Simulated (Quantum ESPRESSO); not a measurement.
**EuO: orders under biaxial strain**

How does biaxial strain change the magnetic state of EuO?

Calculated with Quantum ESPRESSO 7.5; PBE with U = 6 eV on Eu f (atomic projectors); plane waves with SSSP 1.3 efficiency PBE potentials, no spin-orbit coupling.

This is a report of a sequence of runs, with most program output left out.

## 1. The structure

It takes space group Fm-3m (No. 225, cubic). Conventional cell: a = 5.144 Å, b = 5.144 Å, c = 5.144 Å, α = 90.00°, β = 90.00°, γ = 90.00°. Nearest to Eu lie 6 O at 2.57 Å. O has 6 Eu at 2.57 Å nearest. Farther neighbours and most contacts between anions are not listed.

The lattice constants were typed from memory of published values and not checked against a source.

## 2. Biaxial 0.97, ferro +

Lengths in the Cartesian xy plane scale by the factor; z is kept. Atoms keep their fractional places. Seeded atoms are those given a starting moment.

pw.in reads:

```
&CONTROL
  calculation = 'scf'
  prefix = 'pwscf'
  outdir = './tmp'
  pseudo_dir = './pseudo'
  disk_io = 'nowf'
  tprnfor = .true.
  tstress = .true.
/
&SYSTEM
  ibrav = 0
  celldm(1) = 8
  nat = 2
  ntyp = 2
  ecutwfc = 55
  ecutrho = 440
  nbnd = 22
  occupations = 'smearing'
  smearing = 'fd'
  degauss = 0.00367493
  nspin = 2
  starting_magnetization(1) = 0.4118
  starting_magnetization(2) = 0
/
&ELECTRONS
  conv_thr = 4d-09
  electron_maxstep = 150
  mixing_beta = 0.3
/
ATOMIC_SPECIES
Eu    151.9640 Eu.paw.z_17.atompaw.wentzcovitch.v1.2.upf
O      15.9990 O.pbe-n-kjpaw_psl.0.1.UPF
CELL_PARAMETERS alat
   0.0000000000000    0.5893205405952    0.6075469490672
   0.5893205405952    0.0000000000000    0.6075469490672
   0.5893205405952    0.5893205405952    0.0000000000000
ATOMIC_POSITIONS crystal
Eu      0.0000000000    0.0000000000    0.0000000000
O       0.5000000000    0.5000000000    0.5000000000
K_POINTS automatic
8 8 8 0 0 0
HUBBARD {atomic}
U Eu-4f 6.0000
```

Started as:

```
$ OMP_NUM_THREADS=1 mpirun -n 4 pw.x -nk 4 -in pw.in > pw.out
```

It took 36 s on 4 MPI ranks of Arm Neoverse V1, shared host; peak memory 0.46 GiB; 2.4 min of CPU time.

Spin moment in the atom's sphere by atom:

| atom | spin moment in the atom's sphere (μB) |
| --- | --- |
| Eu1 | 6.68 |
| O2 | -0.09 |

Numbers from this step:

```
smearing term TS       : 0.001508 eV
pressure               : 7.999 GPa
magnetization          : 7 μB
absolute magnetization : 7.216 μB
final state            : ferromagnetic
```

## 3. Biaxial 0.97, antiferro q=(0,0,1/2) +-

The wavevector q is in fractions of the reciprocal vectors of the crystal's primitive cell, as the cells of these inputs are built from it; moments change sign between cells as cos(2π q·R).

pw.in reads:

```
&CONTROL
  calculation = 'scf'
  prefix = 'pwscf'
  outdir = './tmp'
  pseudo_dir = './pseudo'
  disk_io = 'nowf'
  tprnfor = .true.
  tstress = .true.
/
&SYSTEM
  ibrav = 0
  celldm(1) = 8
  nat = 4
  ntyp = 3
  ecutwfc = 55
  ecutrho = 440
  nbnd = 32
  occupations = 'smearing'
  smearing = 'fd'
  degauss = 0.00367493
  nspin = 2
  starting_magnetization(1) = 0.4118
  starting_magnetization(2) = -0.4118
  starting_magnetization(3) = 0
/
&ELECTRONS
  conv_thr = 8d-09
  electron_maxstep = 150
  mixing_beta = 0.3
/
ATOMIC_SPECIES
Eu1   151.9640 Eu.paw.z_17.atompaw.wentzcovitch.v1.2.upf
Eu2   151.9640 Eu.paw.z_17.atompaw.wentzcovitch.v1.2.upf
O      15.9990 O.pbe-n-kjpaw_psl.0.1.UPF
CELL_PARAMETERS alat
   0.0000000000000    0.5893205405952    0.6075469490672
   0.5893205405952    0.0000000000000    0.6075469490672
   1.1786410811903    1.1786410811903    0.0000000000000
ATOMIC_POSITIONS crystal
Eu1     0.0000000000    0.0000000000    0.0000000000
Eu2     0.0000000000    0.0000000000    0.5000000000
O       0.5000000000    0.5000000000    0.2500000000
O       0.5000000000    0.5000000000    0.7500000000
K_POINTS automatic
8 8 4 0 0 0
HUBBARD {atomic}
U Eu1-4f 6.0000
U Eu2-4f 6.0000
```

Elapsed: 2.6 min, on 4 MPI ranks; peak memory 1.3 GiB; 10 min of CPU time.

Spin moment in the atom's sphere by atom:

| atom | spin moment in the atom's sphere (μB) |
| --- | --- |
| Eu1 | 6.67 |
| Eu2 | -6.67 |
| O3 | 0.00 |
| O4 | 0.00 |

This step gave:

| Property | Result |
| --- | --- |
| smearing term TS | 0.001578 eV |
| pressure | 9.028 GPa |
| magnetization | 0 μB |
| absolute magnetization | 13.99 μB |
| final state | antiferromagnetic |

## 4. Biaxial 0.97, no spin polarisation

pw.in reads:

```
&CONTROL
  calculation = 'scf'
  prefix = 'pwscf'
  outdir = './tmp'
  pseudo_dir = './pseudo'
  disk_io = 'nowf'
  tprnfor = .true.
  tstress = .true.
/
&SYSTEM
  ibrav = 0
  celldm(1) = 8
  nat = 2
  ntyp = 2
  ecutwfc = 55
  ecutrho = 440
  nbnd = 18
  occupations = 'smearing'
  smearing = 'fd'
  degauss = 0.00367493
/
&ELECTRONS
  conv_thr = 4d-09
  electron_maxstep = 150
  mixing_beta = 0.3
/
ATOMIC_SPECIES
Eu    151.9640 Eu.paw.z_17.atompaw.wentzcovitch.v1.2.upf
O      15.9990 O.pbe-n-kjpaw_psl.0.1.UPF
CELL_PARAMETERS alat
   0.0000000000000    0.5893205405952    0.6075469490672
   0.5893205405952    0.0000000000000    0.6075469490672
   0.5893205405952    0.5893205405952    0.0000000000000
ATOMIC_POSITIONS crystal
Eu      0.0000000000    0.0000000000    0.0000000000
O       0.5000000000    0.5000000000    0.5000000000
K_POINTS automatic
8 8 8 0 0 0
HUBBARD {atomic}
U Eu-4f 6.0000
```

Run time: 46 s. Hardware: 4 MPI ranks; peak memory 0.6 GiB; 3 min of CPU time.

Numbers from this step:

```
smearing term TS : 0.01516 eV
pressure         : -6.613 GPa
final state      : non-magnetic (no spin polarisation)
```

## 5. Biaxial 1.03, ferro +

Edit pw.in of step 4 so:

```diff
@@ -16,3 +16,3 @@
   ecutrho = 440
-  nbnd = 18
+  nbnd = 22
   occupations = 'smearing'
@@ -20,2 +20,5 @@
   degauss = 0.00367493
+  nspin = 2
+  starting_magnetization(1) = 0.4118
+  starting_magnetization(2) = 0
 /
@@ -30,5 +33,5 @@
 CELL_PARAMETERS alat
-   0.0000000000000    0.5893205405952    0.6075469490672
-   0.5893205405952    0.0000000000000    0.6075469490672
-   0.5893205405952    0.5893205405952    0.0000000000000
+   0.0000000000000    0.6257733575392    0.6075469490672
+   0.6257733575392    0.0000000000000    0.6075469490672
+   0.6257733575392    0.6257733575392    0.0000000000000
 ATOMIC_POSITIONS crystal
```

Run time: 47 s. Hardware: 4 MPI ranks; peak memory 0.71 GiB.

This step gave:

```yaml
smearing_term_ts: 5.97e-4 eV
pressure: -3.203 GPa
magnetization: 7 μB
absolute_magnetization: 7.199 μB
final_state: ferromagnetic
largest_moment: 6.739 μB
```

## 6. All points

The runs not shown differ from these in the moved quantity alone.

States, by row:

| biaxial | ferro + | antiferro q=(0,0,1/2) +- | no spin polarisation |
| --- | --- | --- | --- |
| 0.97 | ferromagnetic | antiferromagnetic | non-magnetic |
| 0.98 | ferromagnetic | antiferromagnetic | non-magnetic |
| 0.99 | ferromagnetic | antiferromagnetic | non-magnetic |
| 1 | ferromagnetic | antiferromagnetic | - |
| 1.01 | ferromagnetic | antiferromagnetic | non-magnetic |
| 1.02 | ferromagnetic | antiferromagnetic | non-magnetic |
| 1.03 | ferromagnetic | antiferromagnetic | non-magnetic |

The largest site moment by biaxial:

| biaxial (factor) | ferro + (μB) | antiferro q=(0,0,1/2) +- (μB) |
| --- | --- | --- |
| 0.9700 | 6.68 | 6.67 |
| 0.9800 | 6.70 | 6.69 |
| 0.9900 | 6.71 | 6.70 |
| 1.0000 | 6.73 | 6.72 |
| 1.0100 | 6.73 | 6.72 |
| 1.0200 | 6.73 | 6.73 |
| 1.0300 | 6.74 | 6.73 |

Energy less that of the parallel start against biaxial; values in meV a seeded atom:

| biaxial (factor) | antiferro q=(0,0,1/2) +- | no spin polarisation |
| --- | --- | --- |
| 0.9700 | 39.9 | 7779 |
| 0.9800 | 36.2 | 7840 |
| 0.9900 | 32.9 | 7899 |
| 1.0000 | 29.8 | - |
| 1.0100 | 27.0 | 10812 |
| 1.0200 | 24.6 | 10842 |
| 1.0300 | 22.5 | 10871 |

Energy over the lowest against biaxial; values in meV an atom:

| biaxial (factor) | ferro + | antiferro q=(0,0,1/2) +- | no spin polarisation |
| --- | --- | --- | --- |
| 0.9700 | 36.2 | 56.1 | 3926 |
| 0.9800 | 18.4 | 36.5 | 3939 |
| 0.9900 | 6.88 | 23.3 | 3956 |
| 1.0000 | 0.952 | 15.9 | - |
| 1.0100 | 0 | 13.5 | 5406 |
| 1.0200 | 3.42 | 15.7 | 5425 |
| 1.0300 | 10.7 | 22.0 | 5446 |

## 7. Results

| Quantity | Value |
| --- | --- |
| moment, parallel start | 6.68 to 6.74 μB |
| states met from these starts | antiferromagnetic and ferromagnetic |

What this shows: The moment of the parallel start goes from 6.68 μB at 0.97 to 6.74 μB at 1.03. The net moment of the cell goes from 7 to 7 μB. The radius of the spheres follows the nearest distance, so part of the change of the site moments is the spheres'. The energy against the spinless run jumps between two points, so runs change to another solution there. The largest moment of the start antiferro q=(0,0,1/2) +- lies between 6.67 and 6.73 μB. Dashes mark runs that did not finish or were not started for lack of time. The start antiferro q=(0,0,1/2) +- lies over the parallel one at every finished point, by 22.5 to 39.9 meV a seeded atom. The 4f shell is half filled, so the spin-only picture is fair.

[Logs and program files are shortened in this print: banners, set-up blocks, solver, clock and traceback lines can be left out without a mark of their own.]

[Logs are printed without paths, hosts, clocks, repeated set-up lines and the standing remarks that a program may print on its own settings, such as how far it seeks lower states.]

[Hosts, paths, dates, database ids (printed as entryN), source tags and the programs' standing remarks are cut or masked in the printed files.]

[Where a cell is said to come from a database of computed structures, the database is the Materials Project.]
